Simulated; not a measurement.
# Dielectric response of RbCl (001) films, part 4 of 6

Aim: the electronic and static ε of rocksalt RbCl (001) from films of several thicknesses in a field.

Plane-wave DFT, PBE, built-in PAW (the session's first sound run).

So far. Step 14 (Response with the atoms held, 10 atoms, units 5): The induced dipole is that of a conductor 9.64 Å thick. Step 15 (Relaxing in the field, 10 atoms, units 5, field 0.05 …): The dipole is 0.0905 e·Å, and the gap on the mesh 4.714 eV.

### 16. Relaxing in the field, 10 atoms, units 5, field -0.05 V/Å

The opposite sign, again from the field-free geometry; the difference of the two cancels what relaxes without a field.

input.yaml reads:

```yaml
crystal:
  lattice:
    - [4.65276262, 0.0, 0.0]
    - [0.0, 4.65276262, 0.0]
    - [0.0, 0.0, 31.16]
  atoms:
    - { symbol: Rb, position: [0.5, 0.5, 0.2848786393] }
    - { symbol: Cl, position: [0.0, 0.0, 0.2842055993] }
    - { symbol: Rb, position: [0.0, 0.0, 0.3917251206] }
    - { symbol: Cl, position: [0.5, 0.5, 0.3917634696] }
    - { symbol: Rb, position: [0.5, 0.5, 0.4999999935] }
    - { symbol: Cl, position: [0.0, 0.0, 0.5000000032] }
    - { symbol: Rb, position: [0.0, 0.0, 0.6082748663] }
    - { symbol: Cl, position: [0.5, 0.5, 0.6082365445] }
    - { symbol: Rb, position: [0.5, 0.5, 0.7151213548] }
    - { symbol: Cl, position: [0.0, 0.0, 0.7157944089] }
kpoints:
  mp_grid: { grid: [6, 6, 1] }
hamiltonian:
  xc: pbe
scf:
  occupations: { method: fixed }
  convergence: { dr2_threshold: 1.0e-10 }
efield:
  axis: 3
  dipole_correction: true
  ramp_position: 0.97
  ramp_width: 0.06
  amplitude: -0.05
relax:
  f_tol: 0.0006
  max_steps: 70
output:
  write_potential: true
  write_density: true
  volumetric_format: npy
```

Launch:

```sh
$ dft run input.yaml --threads 4 --pin off --max-ram 8192MiB --backend cpu --events-out ev --progress --plain --runs-dir out
```

Numbers of over 12 decimals in the logs are rounded to 6 here.

Output:

```text
[...]
Crystal: 10 atoms, lattice volume = 674.558 Å³
Basis set: ecut = 420 eV, 13161 PW (Γ), exchange–correlation on 64×64×432 points (8 copies of the dense FFT grid, shifted against one another)
Bands: 50, of which v1, the nominal top of the filled ones, is band 40 counted from 1 (39 counted from 0)
Symmetry: 8 space group operations
k-points: 10 of 36
[...]
- { symbol: Rb, position: [-1.9867446743031767e-19, 0.0, 0.391572] }
    - { symbol: Cl, position: [0.5, 0.5, 0.391874] }
    - { symbol: Rb, position: [0.5, 0.5, 0.499792] }
    - { symbol: Cl, position: [2.6789636277821716e-19, 0.0, 0.500206] }
    - { symbol: Rb, position: [-1.6490831092399845e-19, 0.0, 0.608148] }
    - { symbol: Cl, position: [0.5, 0.5, 0.608373] }
    - { symbol: Rb, position: [0.5, 0.5, 0.714866] }
    - { symbol: Cl, position: [4.2734408678817225e-19, 0.0, 0.716123] }
[key lines of the parts left out:]
SCF converged after 6 iterations
Free energy (F): -21753.531411 eV
Fermi energy:    -2.200534 eV
Dipole field:    D = -0.024272 V/Å  (p = -0.090482 e·Å, saw-weighted, corrected)
```

Elapsed: 22 s, on 4 threads of Arm Neoverse V1, shared host; peak memory 1.1 GiB.

Relaxation path:

```
step  energy less that of the first step (eV)  largest force component (eV/Å)
   1                                   0.0000                          0.0252
   2                                  -0.0008                          0.0082
   3                                  -0.0008                          0.0005
```

The run keeps the 8 symmetry operations that it works with, so distortions that break them were not tested.

The atoms that moved most (Å):

```
atom     dx     dy      dz  length
Cl10  0.000  0.000   0.010   0.010
 Rb1  0.000  0.000  -0.010   0.010
 Cl2  0.000  0.000   0.009   0.009
 Rb9  0.000  0.000  -0.008   0.008
 Rb5  0.000  0.000  -0.006   0.006
 Cl6  0.000  0.000   0.006   0.006
```

The relaxation took 3 steps and lowered the energy by 8.2e-4 eV; the largest force on the free atoms ends at 5.1e-4 eV/Å.

The dipole is -0.0905 e·Å, and the gap on the mesh 4.714 eV.

### 17. Response with the atoms relaxed, 10 atoms, units 5

This step: plane-wave DFT, PBE, built-in PAW; response to a field along the normal, atoms relaxed.

Local field over the applied field, running mean. From the potentials at -0.05 and 0.05 V/Å; running mean over 3.29 Å, taken twice. The local field over applied field by z:

```
z (Å)  local field over applied field
    4                           0.969
    5                           0.962
    6                           0.831
    7                           0.538
    8                           0.253
    9                         0.00738
   10                          0.0582
   11                           0.128
   12                           0.206
   13                           0.203
   14                           0.172
   15                           0.141
   16                           0.133
   17                           0.166
   18                           0.199
   19                           0.219
   20                           0.139
   21                          0.0677
   22                          0.0115
   23                           0.213
   24                           0.490
   25                           0.782
   26                           0.960
```

The induced dipole is that of a conductor 15.13 Å thick.

### 18. Relaxing the film, 16 atoms, units 8

This step: plane-wave DFT, PBE, built-in PAW.

System of this step: RbCl (001), 8 units. The cell holds 16 atoms: 8 Rb and 8 Cl. Cell: a = 4.653 Å, b = 4.653 Å, c = 41.030 Å, α = 90.0°, β = 90.0°, γ = 90.0°. It derives from RbCl (rocksalt RbCl). Vacuum lies along c.

The next thickness, treated alike, so that differences show the interior and the faces cancel.

input.yaml reads:

```yaml
crystal:
  lattice:
    - [4.65276262, 0.0, 0.0]
    - [0.0, 4.65276262, 0.0]
    - [0.0, 0.0, 41.03]
  atoms:
    - { symbol: Rb, position: [0.5, 0.5, 0.2193516939] }
    - { symbol: Cl, position: [0.0, 0.0, 0.2193516939] }
    - { symbol: Rb, position: [0.0, 0.0, 0.2995369242] }
    - { symbol: Cl, position: [0.5, 0.5, 0.2995369242] }
    - { symbol: Rb, position: [0.5, 0.5, 0.3797221545] }
    - { symbol: Cl, position: [0.0, 0.0, 0.3797221545] }
    - { symbol: Rb, position: [0.0, 0.0, 0.4599073848] }
    - { symbol: Cl, position: [0.5, 0.5, 0.4599073848] }
    - { symbol: Rb, position: [0.5, 0.5, 0.5400926152] }
    - { symbol: Cl, position: [0.0, 0.0, 0.5400926152] }
    - { symbol: Rb, position: [0.0, 0.0, 0.6202778455] }
    - { symbol: Cl, position: [0.5, 0.5, 0.6202778455] }
    - { symbol: Rb, position: [0.5, 0.5, 0.7004630758] }
    - { symbol: Cl, position: [0.0, 0.0, 0.7004630758] }
    - { symbol: Rb, position: [0.0, 0.0, 0.7806483061] }
    - { symbol: Cl, position: [0.5, 0.5, 0.7806483061] }
kpoints:
  mp_grid: { grid: [6, 6, 1] }
hamiltonian:
  xc: pbe
scf:
  occupations: { method: fixed }
  convergence: { dr2_threshold: 1.0e-09 }
efield:
  axis: 3
  dipole_correction: true
  ramp_position: 0.97
  ramp_width: 0.06
relax:
  f_tol: 0.003
  max_steps: 100
output:
  write_potential: true
  write_density: true
  volumetric_format: npy
```

Output:

```text
[...]
Crystal: 16 atoms, lattice volume = 888.226 Å³
Basis set: ecut = 420 eV, 17297 PW (Γ), exchange–correlation on 64×64×576 points (8 copies of the dense FFT grid, shifted against one another)
Bands: 80, of which v1, the nominal top of the filled ones, is band 64 counted from 1 (63 counted from 0)
Symmetry: 8 space group operations
k-points: 10 of 36
[...]
- { symbol: Rb, position: [0.5, 0.5, 0.541071] }
    - { symbol: Cl, position: [0, 0.0, 0.541082] }
    - { symbol: Rb, position: [0, 0.0, 0.623223] }
    - { symbol: Cl, position: [0.5, 0.5, 0.623213] }
    - { symbol: Rb, position: [0.5, 0.5, 0.705462] }
    - { symbol: Cl, position: [0, 0.0, 0.705439] }
    - { symbol: Rb, position: [0, 0.0, 0.786623] }
    - { symbol: Cl, position: [0.5, 0.5, 0.787125] }
[key lines of the parts left out:]
SCF converged after 5 iterations
Free energy (F): -34805.807414 eV
Fermi energy:    -1.432531 eV
Dipole field:    D = 0.000000 V/Å  (p = 0.000001 e·Å, saw-weighted, corrected)
Work function:   Φ+ = 6.0123 eV   Φ− = 6.0123 eV
```

Run time: 92 s. Hardware: 4 threads; peak memory 1.7 GiB; 6 min of CPU time.

The steps of the relaxation:

```
step  energy less that of the first step (eV)  largest force component (eV/Å)
   1                                   0.0000                          0.0590
   2                                  -0.0173                          0.0257
   3                                  -0.0241                          0.0271
   4                                  -0.0266                          0.0181
   5                                  -0.0270                          0.0038
   6                                  -0.0270                          0.0002
```

The run keeps the 8 symmetry operations that it works with, so distortions that break them were not tested.

The atoms that moved most (Å):

```
atom     dx     dy      dz  length
 Cl2  0.000  0.000  -0.266   0.266
Cl16  0.000  0.000   0.266   0.266
 Rb1  0.000  0.000  -0.245   0.245
Rb15  0.000  0.000   0.245   0.245
Rb13  0.000  0.000   0.205   0.205
 Rb3  0.000  0.000  -0.205   0.205
 Cl4  0.000  0.000  -0.204   0.204
Cl14  0.000  0.000   0.204   0.204
```

The electron's electrostatic potential energy less the highest filled level oscillates, so the rows of the table below give means over windows of 3.35 Å about each position, cut where the curve ends. Its maxima inside the range that stand out by 2 % of the span (Å: eV): 10.4: 0.682, 13.8: 0.840, 17.1: 0.825, 20.5: 0.827, 23.9: 0.825, 27.2: 0.840, 30.6: 0.682. Its minima: 9.1: 0.481, 12.1: 0.462, 15.4: 0.461, 18.8: 0.461, 22.2: 0.461, 25.6: 0.461, 28.9: 0.462, 31.9: 0.481.

Running mean over 3.29 Å of the planar mean; the ramp of the sawtooth is left out. Table of electron's electrostatic potential energy less the highest filled level by z; means over each step:

```
z (Å)  electron's electrostatic potential energy less the highest filled level (eV)
 5.24                                                                          5.81
 8.59                                                                          1.01
11.94                                                                         0.556
15.29                                                                         0.586
18.64                                                                         0.583
21.99                                                                         0.583
25.34                                                                         0.585
28.69                                                                         0.574
32.04                                                                         0.708
35.39                                                                          5.46
```

The relaxation took 6 steps and lowered the energy by 0.027 eV; the largest force on the free atoms ends at 2.3e-4 eV/Å.

The gap is 4.79 eV, with the valence edge 6.01 eV and the conduction edge 1.22 eV under the upper vacuum level.

### 19. The series together

Times are for 4 threads of Arm Neoverse V1, shared host. Results by setting:

```
no.  units  gap by band count (eV)  electron affinity, upper face (eV)  time  memory (GiB)
  1      3                   4.758                               1.248  11 s          0.74
  2      5                   4.779                               1.234  27 s           1.1
  3      8                   4.788                               1.224  92 s           1.7
```

The runs together. The valence density, planar mean by z:

```
z (Å)  3 (e/Å³)  5 (e/Å³)  8 (e/Å³)
    5    1.4e-5    1.8e-5    2.6e-5
    6    2.3e-4    3.0e-4    4.2e-4
    7   0.00452   0.00594   0.00866
    8     0.123     0.158     0.224
    9     0.481     0.477     0.463
   10    0.0879    0.0687    0.0471
   11    0.0426    0.0559    0.0817
   12     0.458     0.470     0.479
   13     0.243     0.195     0.136
   14    0.0226    0.0232    0.0280
   15     0.291     0.324     0.391
   16     0.434     0.410     0.348
   17    0.0301    0.0308    0.0242
   18   0.00126     0.121     0.178
   19    7.2e-5     0.480     0.474
   20    4.5e-6    0.0917    0.0613
   21         0    0.0427    0.0563
   22         0     0.454     0.471
   23         0     0.245     0.192
   24         0   0.00996    0.0233
```

### 20. Single point on the relaxed film, 16 atoms, units 8

The next thickness, treated alike, so that differences show the interior and the faces cancel.

input.yaml reads:

```yaml
crystal:
  lattice:
    - [4.65276262, 0.0, 0.0]
    - [0.0, 4.65276262, 0.0]
    - [0.0, 0.0, 41.03]
  atoms:
    - { symbol: Rb, position: [0.5, 0.5, 0.2133769456] }
    - { symbol: Cl, position: [0.0, 0.0, 0.2128752669] }
    - { symbol: Rb, position: [0.0, 0.0, 0.2945377499] }
    - { symbol: Cl, position: [0.5, 0.5, 0.2945614972] }
    - { symbol: Rb, position: [0.5, 0.5, 0.3767770192] }
    - { symbol: Cl, position: [0.0, 0.0, 0.3767870569] }
    - { symbol: Rb, position: [0.0, 0.0, 0.4589289822] }
    - { symbol: Cl, position: [0.5, 0.5, 0.4589175513] }
    - { symbol: Rb, position: [0.5, 0.5, 0.5410710193] }
    - { symbol: Cl, position: [0.0, 0.0, 0.541082449] }
    - { symbol: Rb, position: [0.0, 0.0, 0.6232229813] }
    - { symbol: Cl, position: [0.5, 0.5, 0.6232129445] }
    - { symbol: Rb, position: [0.5, 0.5, 0.7054622504] }
    - { symbol: Cl, position: [0.0, 0.0, 0.7054385014] }
    - { symbol: Rb, position: [0.0, 0.0, 0.7866230542] }
    - { symbol: Cl, position: [0.5, 0.5, 0.7871247307] }
kpoints:
  mp_grid: { grid: [6, 6, 1] }
hamiltonian:
  xc: pbe
scf:
  occupations: { method: fixed }
  convergence: { dr2_threshold: 1.0e-09 }
efield:
  axis: 3
  dipole_correction: true
  ramp_position: 0.97
  ramp_width: 0.06
output:
  eigenvalues: true
  dos: { projected: true, e_range: [-7, 7] }
  write_potential: true
  write_density: true
  volumetric_format: npy
checkpoint:
  write: end8.run
  compress: false
  write_wavefunctions: false
```

Output:

```text
[...]
Crystal: 16 atoms, lattice volume = 888.226 Å³
Basis set: ecut = 420 eV, 17297 PW (Γ)
Bands: 80, of which v1, the nominal top of the filled ones, is band 64 counted from 1 (63 counted from 0)
Symmetry: 8 space group operations
k-points: 10 of 36
[...]
k-point 1: bands = [... 60 lower, -1.5653, -1.5508, -1.5040, -1.5040, 3.7028, 3.7444, 4.0113, 4.3552, ... 12 higher]
  k-point 2: bands = [... 60 lower, -1.6412, -1.6412, -1.5895, -1.5845, 4.4404, 4.4552, 4.8588, 5.1427, ... 12 higher]
  k-point 9: bands = [... 60 lower, -1.5929, -1.5929, -1.5268, -1.5268, 4.7355, 4.7355, 4.9383, 4.9383, ... 12 higher]
[key lines of the parts left out:]
SCF converged after 7 iterations
Free energy (F): -34805.807478 eV
Fermi energy:    -1.432566 eV
Dipole field:    D = 0.000000 V/Å  (p = 0.000001 e·Å, saw-weighted, corrected)
Work function:   Φ+ = 6.0123 eV   Φ− = 6.0123 eV
```

Wall time 27 s (4 threads); peak memory 1.9 GiB; 1.7 min of CPU time.

Running mean over 3.29 Å of the planar mean; the ramp of the sawtooth is left out. Electron's electrostatic potential energy less the highest filled level against z:

z (Å), electron's electrostatic potential energy less the highest filled level (eV) and a bar:
```
        4       6.01 ##############################
        5       6.01 ##############################
        6       5.89 #############################
        7       3.71 ##################
        8       0.69 #
        9       0.48 
       10       0.61 #
       11       0.56 #
       12       0.46 
       13       0.55 
       14       0.80 ##
       15       0.47 
       16       0.48 
       17       0.81 ##
       18       0.52 
       19       0.46 
       20       0.65 #
       21       0.67 #
       22       0.46 
       23       0.52 
       24       0.81 ##
       25       0.48 
       26       0.47 
       27       0.78 ##
       28       0.56 #
       29       0.46 
       30       0.55 
       31       0.62 #
       32       0.48 
       33       0.67 #
       34       3.57 #################
       35       5.88 #############################
       36       6.01 ##############################
       37       6.01 ##############################
```

The gap is 4.79 eV, with the valence edge 6.01 eV and the conduction edge 1.22 eV under the upper vacuum level.

### 21. Atoms held, 16 atoms, units 8, field 0.05 V/Å

input.yaml: that of step 20 with these lines changed.

```diff
@@ -28,3 +28,3 @@
   occupations: { method: fixed }
-  convergence: { dr2_threshold: 1.0e-09 }
+  convergence: { dr2_threshold: 1.0e-10 }
 efield:
@@ -34,5 +34,4 @@
   ramp_width: 0.06
+  amplitude: 0.05
 output:
-  eigenvalues: true
-  dos: { projected: true, e_range: [-7, 7] }
   write_potential: true
@@ -40,5 +39 @@
   volumetric_format: npy
-checkpoint:
-  write: end8.run
-  compress: false
-  write_wavefunctions: false
```

Output:

```text
[...]
Crystal: 16 atoms, lattice volume = 888.226 Å³
Basis set: ecut = 420 eV, 17297 PW (Γ)
Bands: 80, of which v1, the nominal top of the filled ones, is band 64 counted from 1 (63 counted from 0)
Symmetry: 8 space group operations
k-points: 10 of 36
[...]
k-point 0: bands = [... 60 lower, -1.4138, -1.3414, -1.1785, -1.1785, 3.1418, 3.5222, 3.7212, 4.0319, ... 12 higher]
  k-point 1: bands = [... 60 lower, -1.4855, -1.3540, -1.3256, -1.2496, 3.4437, 3.8949, 4.0482, 4.3505, ... 12 higher]
  k-point 2: bands = [... 60 lower, -1.6232, -1.5642, -1.3862, -1.3427, 4.1269, 4.7407, 4.8255, 5.1276, ... 12 higher]
  k-point 9: bands = [... 60 lower, -1.5596, -1.3452, -1.3452, -1.2788, 4.6695, 4.6695, 4.9487, 4.9487, ... 12 higher]
[key lines of the parts left out:]
SCF converged after 11 iterations
Free energy (F): -34805.809773 eV
Fermi energy:    -1.178544 eV
Dipole field:    D = 0.018707 V/Å  (p = 0.091827 e·Å, saw-weighted, corrected)
```

Wall time 30 s (4 threads); peak memory 1.8 GiB.

The dipole is 0.0918 e·Å, and the gap on the mesh 4.320 eV.

### 22. Atoms held, 16 atoms, units 8, field -0.05 V/Å

input.yaml: that of step 21 with these lines changed.

```diff
@@ -34,3 +34,3 @@
   ramp_width: 0.06
-  amplitude: 0.05
+  amplitude: -0.05
 output:
```

Output:

```text
[...]
Crystal: 16 atoms, lattice volume = 888.226 Å³
Basis set: ecut = 420 eV, 17297 PW (Γ)
Bands: 80, of which v1, the nominal top of the filled ones, is band 64 counted from 1 (63 counted from 0)
Symmetry: 8 space group operations
k-points: 10 of 36
[...]
k-point 0: bands = [... 60 lower, -1.4138, -1.3414, -1.1785, -1.1785, 3.1418, 3.5222, 3.7212, 4.0319, ... 12 higher]
  k-point 1: bands = [... 60 lower, -1.4855, -1.3540, -1.3256, -1.2496, 3.4437, 3.8949, 4.0482, 4.3505, ... 12 higher]
  k-point 2: bands = [... 60 lower, -1.6232, -1.5642, -1.3862, -1.3427, 4.1269, 4.7408, 4.8255, 5.1276, ... 12 higher]
  k-point 9: bands = [... 60 lower, -1.5596, -1.3452, -1.3452, -1.2788, 4.6695, 4.6695, 4.9487, 4.9487, ... 12 higher]
[key lines of the parts left out:]
SCF converged after 11 iterations
Free energy (F): -34805.809773 eV
Fermi energy:    -1.178544 eV
Dipole field:    D = -0.018707 V/Å  (p = -0.091827 e·Å, saw-weighted, corrected)
```

It took 29 s on 4 threads; peak memory 1.8 GiB; 1.9 min of CPU time.

The dipole is -0.0918 e·Å, and the gap on the mesh 4.320 eV.

### 23. Response with the atoms held, 16 atoms, units 8

This step: plane-wave DFT, PBE, built-in PAW; response to a field along the normal, atoms held.

Local field over the applied field, running mean. From the potentials at -0.05 and 0.05 V/Å; running mean over 3.29 Å, taken twice. Table of local field over applied field by z:

```
z (Å)  local field over applied field
    4                           0.859
    6                           0.868
    8                           0.560
   10                           0.430
   12                           0.431
   14                           0.436
   16                           0.435
   18                           0.435
   20                           0.435
   22                           0.435
   24                           0.435
   26                           0.436
   28                           0.435
   30                           0.428
   32                           0.459
   34                           0.710
   36                           0.962
```

The induced dipole is that of a conductor 15.35 Å thick.

### 24. Field on, atoms free, 16 atoms, units 8, field 0.05 V/Å

This step: plane-wave DFT, PBE, built-in PAW.

The same pair of relaxations in the field for this thickness.

input.yaml: that of step 22 with these lines changed.

```diff
@@ -34,3 +34,6 @@
   ramp_width: 0.06
-  amplitude: -0.05
+  amplitude: 0.05
+relax:
+  f_tol: 0.0006
+  max_steps: 70
 output:
```

Output:

```text
[...]
Crystal: 16 atoms, lattice volume = 888.226 Å³
Basis set: ecut = 420 eV, 17297 PW (Γ), exchange–correlation on 64×64×576 points (8 copies of the dense FFT grid, shifted against one another)
Bands: 80, of which v1, the nominal top of the filled ones, is band 64 counted from 1 (63 counted from 0)
Symmetry: 8 space group operations
k-points: 10 of 36
[...]
- { symbol: Cl, position: [0.5, 0.5, 0.458786] }
    - { symbol: Rb, position: [0.5, 0.5, 0.541212] }
    - { symbol: Cl, position: [0, 0.0, 0.540947] }
    - { symbol: Rb, position: [0, 0.0, 0.623373] }
    - { symbol: Cl, position: [0.5, 0.5, 0.623073] }
    - { symbol: Rb, position: [0.5, 0.5, 0.705576] }
    - { symbol: Cl, position: [0, 0.0, 0.705345] }
    - { symbol: Rb, position: [0, 0.0, 0.786851] }
    - { symbol: Cl, position: [0.5, 0.5, 0.786899] }
[key lines of the parts left out:]
SCF converged after 7 iterations
Free energy (F): -34805.810947 eV
Fermi energy:    -1.348990 eV
Dipole field:    D = 0.028798 V/Å  (p = 0.141361 e·Å, saw-weighted, corrected)
```

Run time: 59 s. Hardware: 4 threads; peak memory 1.7 GiB.

The relaxation took 3 steps and lowered the energy by 0.0012 eV; the largest force on the free atoms ends at 4.5e-4 eV/Å.

The dipole is 0.141 e·Å, and the gap on the mesh 4.645 eV.

(Continued in part 5 of 6.)

[Logs are printed without paths, hosts, clocks, repeated set-up lines and the standing remarks that a program may print on its own settings, such as how far it seeks lower states.]

[Hosts, paths, dates, database ids (printed as entryN), source tags and the programs' standing remarks are cut or masked in the printed files.]

[Maps of the electrostatic potential energy from the program leave out the sawtooth potential of an applied field or a dipole correction, so their vacuum need not be flat; planar profiles and work functions include it.]
